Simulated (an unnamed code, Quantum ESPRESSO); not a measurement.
## Complex bands of AlP, zinc blende type, lattice constant set to 5.234 Å

It takes space group F-43m (No. 216, cubic). The conventional cell has a = 5.234 Å, b = 5.234 Å, c = 5.234 Å, α = 90.00°, β = 90.00°, γ = 90.00°. Nearest to Al lie 4 P at 2.27 Å. Nearest to P lie 4 Al at 2.27 Å. Farther neighbours are not listed.

```xyz
4
Lattice="3.7010 0.0000 0.0000 0.0000 3.7010 0.0000 0.0000 0.0000 5.2340" Properties=species:S:1:pos:R:3 pbc="T T T"
Al    0.0000    0.0000    0.0000
P     1.8505    0.0000    1.3085
Al    1.8505    1.8505    2.6170
P     0.0000    1.8505    3.9255
```

```yaml
method: plane-wave DFT, PBE, SG15 norm-conserving pseudopotentials (and 2 further levels or steps)
program: Quantum ESPRESSO 7.5 and the unnamed code
settings_of_one_run: cutoff 60 Ry, fixed occupations, nbnd 20, SCF threshold 1.00e-9 Ry, sg15-pbe-1.2 potentials, 6×6×6 k-mesh
notes: The structure was built from a prototype and need not be the compound’s stable phase. A semilocal gap is too small, often by a third to a half and by more in narrow-gap crystals, so real barriers decay faster.
gap_on_the_scf_mesh: 1.30 eV
smallest_kappa_at_mid_gap_among_the_four_k_points_at_the_zone_centre: 0.185 Å⁻¹
peak_of_the_smallest_kappa_in_the_stop_band_at_the_zone_centre: 0.214 Å⁻¹
peak_of_the_smallest_kappa_in_the_stop_band_at_1_over_2_0: 0.254 Å⁻¹
peak_of_the_smallest_kappa_in_the_stop_band_at_1_over_4_0: 0.275 Å⁻¹
energy_of_the_peak_at_the_zone_centre_over_the_highest_filled_level: 0.96 eV
peak_at_the_zone_centre_by_dft: 0.215 Å⁻¹
```

With a gap of 1.30 eV on the mesh, the smallest κ at mid-gap among the four k points, at the zone centre is 0.185 Å⁻¹ (PBE, SG15 norm-conserving). For a barrier with the Fermi level at mid-gap the slowest state found, at the zone centre, loses a factor of ten in probability every 6.2 Å or so.

Wall times in the study that this comes from, which may hold more runs than are used here (PBE, AlP, 4 atoms), on shared hosts:

| program | run | k-mesh | cutoff | hardware | wall time |
| --- | --- | --- | --- | --- | --- |
| unnamed code | SCF and transmission | 6×6×6 | 420 eV | 2 threads of Arm Neoverse N1 | 34 s |

Each time is that of one step. Some steps read the files of earlier runs, which need not all be listed here.

[Logs are printed without paths, hosts, clocks, repeated set-up lines and the standing remarks that a program may print on its own settings, such as how far it seeks lower states.]

[Hosts, paths, dates, database ids (printed as entryN), source tags and the programs' standing remarks are cut or masked in the printed files.]

[Maps of the electrostatic potential energy from the unnamed code leave out the sawtooth potential of an applied field or a dipole correction, so their vacuum need not be flat; planar profiles and work functions include it.]
